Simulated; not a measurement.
# Au(100) / 2 × (2 Ag(100), 2 Au(100)) / Au(100): do interface resistances add?

Aim: resistance against the number of bilayers, first Au(100) / 2 × (2 Ag(100), 2 Au(100)) / Au(100).

Program: an electronic-structure code. Level of theory: plane-wave DFT, PBE, PAW files; ballistic transport by layer matching (Landauer), zero bias; PAW set soft_1, in the first sound run; inputs show where later runs differ. Results are calculated unless marked as measured.

Report form: the programs' logs are mostly left out.

### 1. The structure

The cell holds 14 atoms: 10 Au and 4 Ag. Its edges and angles: a = 2.884 Å, b = 2.884 Å, c = 28.596 Å, α = 90.0°, β = 90.0°, γ = 90.0°. It derives from Au and Ag. Regions: lead, 8 atoms (8 Au); films, 6 atoms (4 Ag and 2 Au). The structure is stacked along c, and the current runs across the ab planes.

Coordinates:

```cif
data_structure
_symmetry_space_group_name_H-M 'P 1'
_symmetry_Int_Tables_number 1
_cell_length_a 2.8838
_cell_length_b 2.8838
_cell_length_c 28.5955
_cell_angle_alpha 90.000
_cell_angle_beta 90.000
_cell_angle_gamma 90.000
_cell_volume 237.80
loop_
_atom_site_label
_atom_site_type_symbol
_atom_site_fract_x
_atom_site_fract_y
_atom_site_fract_z
_atom_site_occupancy
Au1 Au 0.00000 0.00000 0.03565 1
Au2 Au 0.50000 0.50000 0.10696 1
Au3 Au 0.00000 0.00000 0.17827 1
Au4 Au 0.50000 0.50000 0.24958 1
Ag5 Ag 0.00000 0.00000 0.32110 1
Ag6 Ag 0.50000 0.50000 0.39283 1
Au7 Au 0.00000 0.00000 0.46435 1
Au8 Au 0.50000 0.50000 0.53565 1
Ag9 Ag 0.00000 0.00000 0.60717 1
Ag10 Ag 0.50000 0.50000 0.67890 1
Au11 Au 0.00000 0.00000 0.75042 1
Au12 Au 0.50000 0.50000 0.82173 1
Au13 Au 0.00000 0.00000 0.89304 1
Au14 Au 0.50000 0.50000 0.96435 1
```

### 2. With 2 films

The film is laid into the lead at the lead's in-plane lattice, and the cell closes on the lead's own image. The mesh across the current, 26×26, is finer than the density's, because channels open and close sharply across the zone. Energies from -1 to 1 eV in steps of 0.036 eV cover the slope of the Fermi function at 300 K, so the program can form a conductance.

Contents of input.yaml:

```yaml
crystal:
  lattice:
    - [2.8837582304, 0.0, 0.0]
    - [0.0, 2.8837582304, 0.0]
    - [0.0, 0.0, 28.5955430452]
  atoms:
    - { symbol: Au, position: [0.0, 0.0, 0.0356545948] }
    - { symbol: Au, position: [0.5, 0.5, 0.1069637844] }
    - { symbol: Au, position: [0.0, 0.0, 0.1782729739] }
    - { symbol: Au, position: [0.5, 0.5, 0.2495821635] }
    - { symbol: Ag, position: [0.0, 0.0, 0.3211002713] }
    - { symbol: Ag, position: [0.5, 0.5, 0.3928272974] }
    - { symbol: Au, position: [0.0, 0.0, 0.4643454052] }
    - { symbol: Au, position: [0.5, 0.5, 0.5356545948] }
    - { symbol: Ag, position: [0.0, 0.0, 0.6071727026] }
    - { symbol: Ag, position: [0.5, 0.5, 0.6788997287] }
    - { symbol: Au, position: [0.0, 0.0, 0.7504178365] }
    - { symbol: Au, position: [0.5, 0.5, 0.8217270261] }
    - { symbol: Au, position: [0.0, 0.0, 0.8930362156] }
    - { symbol: Au, position: [0.5, 0.5, 0.9643454052] }
kpoints:
  mp_grid: { grid: [13, 13, 1] }
hamiltonian:
  xc: pbe
  pseudopotentials: { kind: paw, paw: { folder: soft_1 } }
scf:
  occupations: { method: fermi_dirac, width: 0.1 }
output:
  transmission: { leads: [[0, 1]], kmesh: [26, 26], e_range: [-1.0, 1.0], de: 0.036 }
  write_potential: true
  write_density: true
  volumetric_format: npy
  elf: true
```

The run is started by

```sh
$ dft run input.yaml --threads 4 --pin off --max-ram 8192MiB --backend cpu --events-out ev --progress --plain --runs-dir out
```

Elapsed: 2.1 min, on 4 threads of Intel Xeon Platinum 8488C (Sapphire Rapids), shared host; peak memory 1.5 GiB.

This step gave:

```
free energy                                                                : -161874.5775 eV
energy at zero smearing                                                    : -161874.5154 eV
Fermi energy                                                               : 19.75 eV
cell area                                                                  : 8.316 Å²
step of the lead's potential                                               : 1 meV
ballistic conductance of the lead                                          : 8.82e14 S/m²
estimated errors of the lead's conductance                                 : 0, 5, 0.4 % (band edges, k-mesh, distance from neutral)
lead conductance per cell                                                  : 0.9469 G₀
conductance of the junction                                                : 7.77e14 S/m²
junction conductance per cell                                              : 0.8340 G₀
estimated errors of the junction's conductance                             : 0, 0, 4.8, 0.1, 0.4 % (energy step, band edges, k-mesh, leads' steps, distance from neutral)
area resistance that the stack adds (contact term taken off, spin by spin) : 0.1535 fΩ m²
```

Per spin. Transmission, zone mean against energy, zero at the Fermi level:

energy (eV), transmission, zone mean and a bar from the least value:
```
   -1.000      0.691 
   -0.964      0.704 ##
   -0.892      0.709 ###
   -0.856      0.712 ####
   -0.784      0.735 ########
   -0.748      0.750 ##########
   -0.676      0.761 ############
   -0.640      0.762 ############
   -0.568      0.770 ##############
   -0.532      0.773 ##############
   -0.460      0.778 ###############
   -0.424      0.781 ################
   -0.352      0.787 #################
   -0.316      0.788 #################
   -0.244      0.793 ##################
   -0.208      0.799 ###################
   -0.136      0.813 #####################
   -0.100      0.817 ######################
   -0.028      0.831 ########################
    0.008      0.835 #########################
    0.080      0.846 ###########################
    0.116      0.849 ###########################
    0.188      0.854 ############################
    0.224      0.855 ############################
    0.296      0.859 #############################
    0.332      0.851 ############################
    0.404      0.850 ###########################
    0.440      0.854 ############################
    0.512      0.842 ##########################
    0.548      0.848 ###########################
    0.620      0.855 #############################
    0.656      0.855 ############################
    0.728      0.863 ##############################
    0.764      0.864 ##############################
    0.836      0.850 ############################
    0.872      0.852 ############################
    0.944      0.848 ###########################
    0.980      0.849 ###########################
```

Per spin. Open channels, zone mean, lead against energy, zero at the Fermi level:

energy (eV), open channels, zone mean, lead and a bar from the least value:
```
   -1.000       0.82 
   -0.964       0.84 ###
   -0.892       0.84 ###
   -0.856       0.82 #
   -0.784       0.85 ####
   -0.748       0.86 #####
   -0.676       0.87 #######
   -0.640       0.88 #########
   -0.568       0.89 #########
   -0.532       0.90 ###########
   -0.460       0.90 ###########
   -0.424       0.91 #############
   -0.352       0.91 #############
   -0.316       0.89 ##########
   -0.244       0.91 ############
   -0.208       0.92 #############
   -0.136       0.93 ###############
   -0.100       0.93 ###############
   -0.028       0.94 ################
    0.008       0.94 ################
    0.080       0.97 ####################
    0.116       0.97 ####################
    0.188       0.98 #####################
    0.224       0.98 #####################
    0.296       1.00 ########################
    0.332       1.00 ########################
    0.404       0.98 ######################
    0.440       0.98 ######################
    0.512       0.98 #####################
    0.548       0.99 #######################
    0.620       1.00 ########################
    0.656       1.01 ##########################
    0.728       1.01 ##########################
    0.764       1.03 ###########################
    0.836       1.01 ##########################
    0.872       1.02 ###########################
    0.944       1.03 ############################
    0.980       1.04 ##############################
```

Transmission over k1 and k2. At 0.0080 eV from the Fermi level.

Values, 12 rows by 16 columns, each cell a mean:
```
0.01 0.28 0.54 0.62 0.71 0.92 0.98 0.99 1.00 0.99 0.98 0.85 0.65 0.61 0.47 0.14
0.23 0.53 0.50 0.86 0.94 0.98 1.00 1.00 1.00 1.00 1.00 0.96 0.93 0.73 0.46 0.57
0.26 0.65 0.91 0.94 0.99 0.99 0.99 0.97 0.97 0.98 0.99 0.99 0.97 0.93 0.82 0.63
1.17 0.92 0.97 0.99 0.99 0.94 0.87 0.85 0.85 0.85 0.89 0.97 0.99 0.99 0.96 0.86
1.00 0.99 1.00 1.00 0.95 0.84 0.82 0.89 0.92 0.86 0.81 0.88 0.98 1.00 1.00 0.98
0.38 1.00 1.00 0.99 0.93 0.83 0.90 0.99 1.00 0.96 0.85 0.86 0.96 1.00 1.00 1.00
0.46 0.99 1.00 0.99 0.94 0.83 0.87 0.96 0.98 0.93 0.83 0.87 0.97 1.00 1.00 0.99
1.43 0.97 0.99 1.00 0.98 0.87 0.81 0.84 0.86 0.82 0.82 0.92 0.99 1.00 0.98 0.96
0.59 0.82 0.94 0.98 0.99 0.98 0.94 0.91 0.91 0.92 0.95 0.99 0.99 0.96 0.93 0.71
0.30 0.54 0.77 0.93 0.96 1.00 1.00 1.00 0.99 1.00 1.00 0.99 0.94 0.91 0.62 0.65
0.09 0.53 0.46 0.65 0.90 0.96 0.99 1.00 1.00 1.00 0.98 0.95 0.83 0.51 0.53 0.39
0.00 0.05 0.29 0.40 0.39 1.32 1.11 0.53 0.54 0.64 1.31 1.00 0.32 0.42 0.18 0.02
```
Columns: k1 (b1) from -0.5 to 0.462; rows upwards: k2 (b2) from -0.5 to 0.462.

Open channels over k1 and k2. At 0.0080 eV from the Fermi level.

Ten even steps from '_' (0.00) to '@' (2.00):
```
______++++++++++++++++++++++++++++++++++++++++++____
____++++++++++++++++++++++++++++++++++++++++++++++__
__++++++++++++++++++++++++++++++++++++++++++++++++++
__++++++++++++++++++++++++++++++++++++++++++++++++++
__++++++++++++++++++++++++++++++++++++++++++++++++++
__++++++++++++++++++++++++++++++++++++++++++++++++++
__++++++++++++++++++++++++++++++++++++++++++++++++++
@@++++++++++++++++++++++++++++++++++++++++++++++++++
@@++++++++++++++++++++++++++++++++++++++++++++++++++
@@++++++++++++++++++++++++++++++++++++++++++++++++++
__++++++++++++++++++++++++++++++++++++++++++++++++++
__++++++++++++++++++++++++++++++++++++++++++++++++++
__++++++++++++++++++++++++++++++++++++++++++++++++++
__++++++++++++++++++++++++++++++++++++++++++++++++++
__++++++++++++++++++++++++++++++++++++++++++++++++++
@@++++++++++++++++++++++++++++++++++++++++++++++++++
@@++++++++++++++++++++++++++++++++++++++++++++++++++
@@++++++++++++++++++++++++++++++++++++++++++++++++++
__++++++++++++++++++++++++++++++++++++++++++++++++++
__++++++++++++++++++++++++++++++++++++++++++++++++++
__++++++++++++++++++++++++++++++++++++++++++++++++++
__++++++++++++++++++++++++++++++++++++++++++++++++++
__++++++++++++++++++++++++++++++++++++++++++++++++++
____++++++++++++++++++++++++++++++++++++++++++++++__
______++++++++++++++++++++++++++++++++++++++++++____
________________@@@@@@__________@@@@@@______________
```
Columns: k1 (b1) from -0.5 to 0.462; rows upwards: k2 (b2) from -0.5 to 0.462.

ELF in the ca plane at fractional y = 0.000, with atoms of Au and Ag within 0.2 Å of it. It is the smooth field of the valence electrons, not physical close to the nuclei.

Ten even steps from '0' (0.11) to '9' (0.80), each cell a mean:
```
35775410001357864100001468641000124687531000
24554210001235543100000245421000013455421000
12332111111122321111110012111000011232211111
11111111111111111111111000011100011111111111
11221111111111211111111001111100011122111111
13443110001124432111110123310000012344311011
35665310001246653100000356531000123566421000
46896410001358964200001479741000124698531000
```
Columns run along c (16.0 Å, from fractional 0.01 to 0.57 of the cell), rows up along a (2.9 Å). Atoms in or near the plane, at fractional coordinates: Au at (0.04, 0.00), Au at (0.18, 0.00), Ag at (0.32, 0.00), Au at (0.46, 0.00).

Electrostatic potential energy in the ca plane at fractional y = 0.000, with atoms of Au and Ag within 0.2 Å of it. With pseudopotentials it is smooth inside the atoms' cores, unlike the true potential.

Ten even steps from '0' (-30 eV) to '9' (23 eV), each cell a mean:
```
61001599999720004899998446448999995000279999
84214799999852137999999744469999997312589999
98768999999987679999999977799999999867899999
99999999999999999999999999999999999999999999
99889999999998889999999988899999999988999999
86446899999974458999999865589999998544799999
72002699999830015999998544458999996100379999
51000599999710003899998458548999984000169999
```
Columns run along c (16.0 Å, from fractional 0.01 to 0.57 of the cell; values clipped at the 3rd and 97th percentile), rows up along a (2.9 Å). Atoms in or near the plane, at fractional coordinates: Au at (0.04, 0.00), Au at (0.18, 0.00), Ag at (0.32, 0.00), Au at (0.46, 0.00).

Valence density in the ca plane at fractional y = 0.000, with atoms of Au and Ag within 0.2 Å of it. It is the smooth field of the valence electrons, not physical close to the nuclei.

Values in e/Å³, 5 rows by 16 columns, each cell a mean:
```
 4  6  0  0  3  7  0  0  3  9  0  0  2  8  1  0
 1  1  0  0  1  1  0  0  0  1  0  0  0  1  0  0
 0  0  0  0  0  0  0  0  0  0  0  0  0  0  0  0
 1  2  0  0  1  2  0  0  1  2  0  0  1  3  0  0
 5  8  0  0  4  9  0  0  4 13  0  0  2 10  1  0
```
Columns run along c (16.0 Å, from fractional 0.01 to 0.57 of the cell), rows up along a (2.9 Å). Atoms in or near the plane, at fractional coordinates: Au at (0.04, 0.00), Au at (0.18, 0.00), Ag at (0.32, 0.00), Au at (0.46, 0.00).

The lead's potential steps by 1 meV from period to period, small in itself. The program estimates the junction's conductance to 4.8 % from the k-mesh, 0.4 % from the leads' distance from neutral and 0.1 % from their steps.

By hand: 1/G − 1/G_lead = 1/0.7770 − 1/0.8822 = 0.153 fΩ m² with G in 10¹⁵ S/m².

### 3. With 3 films, bilayers 3

The stack now holds 3 films; the k-mesh follows the cell, and the energies span -0.27 to 0.27 eV.

System of this step: Au(100) / 3 × (2 Ag(100), 2 Au(100)) / Au(100). The cell holds 18 atoms: 12 Au and 6 Ag. Cell: a = 2.884 Å, b = 2.884 Å, c = 36.776 Å, α = 90.0°, β = 90.0°, γ = 90.0°. It derives from Au and Ag. Regions: lead, 8 atoms (8 Au); films, 10 atoms (6 Ag and 4 Au). The structure is stacked along c, and the current runs across the ab planes.

Contents of input.yaml:

```yaml
crystal:
  lattice:
    - [2.8837582304, 0.0, 0.0]
    - [0.0, 2.8837582304, 0.0]
    - [0.0, 0.0, 36.7759395677]
  atoms:
    - { symbol: Au, position: [0.0, 0.0, 0.0277236289] }
    - { symbol: Au, position: [0.5, 0.5, 0.0831708866] }
    - { symbol: Au, position: [0.0, 0.0, 0.1386181444] }
    - { symbol: Au, position: [0.5, 0.5, 0.1940654021] }
    - { symbol: Ag, position: [0.0, 0.0, 0.2496751066] }
    - { symbol: Ag, position: [0.5, 0.5, 0.3054472577] }
    - { symbol: Au, position: [0.0, 0.0, 0.3610569622] }
    - { symbol: Au, position: [0.5, 0.5, 0.4165042199] }
    - { symbol: Ag, position: [0.0, 0.0, 0.4721139244] }
    - { symbol: Ag, position: [0.5, 0.5, 0.5278860756] }
    - { symbol: Au, position: [0.0, 0.0, 0.5834957801] }
    - { symbol: Au, position: [0.5, 0.5, 0.6389430378] }
    - { symbol: Ag, position: [0.0, 0.0, 0.6945527423] }
    - { symbol: Ag, position: [0.5, 0.5, 0.7503248934] }
    - { symbol: Au, position: [0.0, 0.0, 0.8059345979] }
    - { symbol: Au, position: [0.5, 0.5, 0.8613818556] }
    - { symbol: Au, position: [0.0, 0.0, 0.9168291134] }
    - { symbol: Au, position: [0.5, 0.5, 0.9722763711] }
kpoints:
  mp_grid: { grid: [13, 13, 1] }
hamiltonian:
  xc: pbe
  pseudopotentials: { kind: paw, paw: { folder: soft_1 } }
scf:
  occupations: { method: fermi_dirac, width: 0.1 }
output:
  transmission:
    leads: [[0, 1]]
    kmesh: [26, 26]
    e_range: [-0.27, 0.27]
    de: 0.036
  write_potential: true
  write_density: true
  volumetric_format: npy
```

The job ended after 74 s (4 threads; peak memory 2.2 GiB; 4.7 min of CPU time).

This step gave:

```yaml
free_energy: -203358.3275 eV
energy_at_zero_smearing: -203358.2635 eV
fermi_energy: 19.59 eV
step_of_the_lead_s_potential: 2.3 meV
ballistic_conductance_of_the_lead: 8.83e14 S/m²
estimated_errors_of_the_lead_s_conductance: 0, 5, 0.5 % (band edges, k-mesh, distance from neutral)
lead_conductance_per_cell: 0.9482 G₀
conductance_of_the_junction: 7.54e14 S/m²
junction_conductance_per_cell: 0.8097 G₀
estimated_errors_of_the_junction_s_conductance: 0, 0, 5.6, 0.3, 0.8 % (energy step, band edges, k-mesh, leads' steps, distance from neutral)
area_resistance_that_the_stack_adds_contact_term_taken_off_spin_by_spin: 0.1936 fΩ m²
```

Per spin. The transmission, zone mean by energy, zero at the Fermi level:

```csv
energy (eV),"transmission, zone mean"
-0.270,0.769
-0.234,0.770
-0.198,0.773
-0.162,0.779
-0.126,0.782
-0.090,0.786
-0.054,0.799
-0.018,0.809
0.018,0.813
0.054,0.817
0.090,0.822
0.126,0.828
0.162,0.830
0.198,0.829
0.234,0.825
0.270,0.825
```

The conductance of the junction is 7.5e14 S/m², 2.9 % under the 7.8e14 S/m² of the last finished run, within the error estimates, leads' steps apart, of 4.8 and 5.6 %.

### 4. With 4 films, bilayers 4

The stack now holds 4 films; the k-mesh follows the cell, and the energies span -0.27 to 0.27 eV.

System of this step: Au(100) / 4 × (2 Ag(100), 2 Au(100)) / Au(100). The cell holds 22 atoms: 14 Au and 8 Ag. Cell: a = 2.884 Å, b = 2.884 Å, c = 44.956 Å, α = 90.0°, β = 90.0°, γ = 90.0°. It derives from Au and Ag. Regions: lead, 8 atoms (8 Au); films, 14 atoms (8 Ag and 6 Au). The structure is stacked along c, and the current runs across the ab planes.

input.yaml, the sections that differ from step 3:

```yaml
crystal:
  lattice:
    - [2.8837582304, 0.0, 0.0]
    - [0.0, 2.8837582304, 0.0]
    - [0.0, 0.0, 44.9563360903]
  atoms:
    - { symbol: Au, position: [0.0, 0.0, 0.02267895] }
    - { symbol: Au, position: [0.5, 0.5, 0.0680368501] }
    - { symbol: Au, position: [0.0, 0.0, 0.1133947502] }
    - { symbol: Au, position: [0.5, 0.5, 0.1587526503] }
    - { symbol: Ag, position: [0.0, 0.0, 0.2042434377] }
    - { symbol: Ag, position: [0.5, 0.5, 0.2498671126] }
    - { symbol: Au, position: [0.0, 0.0, 0.2953579001] }
    - { symbol: Au, position: [0.5, 0.5, 0.3407158001] }
    - { symbol: Ag, position: [0.0, 0.0, 0.3862065876] }
    - { symbol: Ag, position: [0.5, 0.5, 0.4318302625] }
    - { symbol: Au, position: [0.0, 0.0, 0.47732105] }
    - { symbol: Au, position: [0.5, 0.5, 0.52267895] }
    - { symbol: Ag, position: [0.0, 0.0, 0.5681697375] }
    - { symbol: Ag, position: [0.5, 0.5, 0.6137934124] }
    - { symbol: Au, position: [0.0, 0.0, 0.6592841999] }
    - { symbol: Au, position: [0.5, 0.5, 0.7046420999] }
    - { symbol: Ag, position: [0.0, 0.0, 0.7501328874] }
    - { symbol: Ag, position: [0.5, 0.5, 0.7957565623] }
    - { symbol: Au, position: [0.0, 0.0, 0.8412473497] }
    - { symbol: Au, position: [0.5, 0.5, 0.8866052498] }
    - { symbol: Au, position: [0.0, 0.0, 0.9319631499] }
    - { symbol: Au, position: [0.5, 0.5, 0.97732105] }
# kpoints, hamiltonian, scf, output: as in step 3
```

Run time: 1.7 min. Hardware: 4 threads; peak memory 3 GiB.

Numbers from this step:

| Item | Value |
| --- | --- |
| free energy | -244842.0486 eV |
| energy at zero smearing | -244841.9666 eV |
| Fermi energy | 19.48 eV |
| step of the lead's potential | 0.2 meV |
| ballistic conductance of the lead | 8.82e14 S/m² |
| estimated errors of the lead's conductance | 0, 5, 0.4 % (band edges, k-mesh, distance from neutral) |
| lead conductance per cell | 0.9466 G₀ |
| conductance of the junction | 7.37e14 S/m² |
| junction conductance per cell | 0.7910 G₀ |
| estimated errors of the junction's conductance | 0.1, 0, 5.8, 0, 0.3 % (energy step, band edges, k-mesh, leads' steps, distance from neutral) |
| area resistance that the stack adds (contact term taken off, spin by spin) | 0.2230 fΩ m² |

Per spin. Table of transmission, zone mean by energy, zero at the Fermi level:

```csv
energy (eV),"transmission, zone mean"
-0.270,0.752
-0.234,0.757
-0.198,0.759
-0.162,0.768
-0.126,0.773
-0.090,0.778
-0.054,0.785
-0.018,0.791
0.018,0.794
0.054,0.793
0.090,0.798
0.126,0.808
0.162,0.812
0.198,0.813
0.234,0.810
0.270,0.811
```

The conductance of the junction is 7.4e14 S/m², 2.3 % under the 7.5e14 S/m² of the last finished run, within the error estimates, leads' steps apart, of 5.6 and 5.8 %.

(Part 1 of 2 ends here.)

[Logs are printed without paths, hosts, clocks, repeated set-up lines and the standing remarks that a program may print on its own settings, such as how far it seeks lower states.]

[Hosts, paths, dates, database ids (printed as entryN), source tags and the programs' standing remarks are cut or masked in the printed files.]
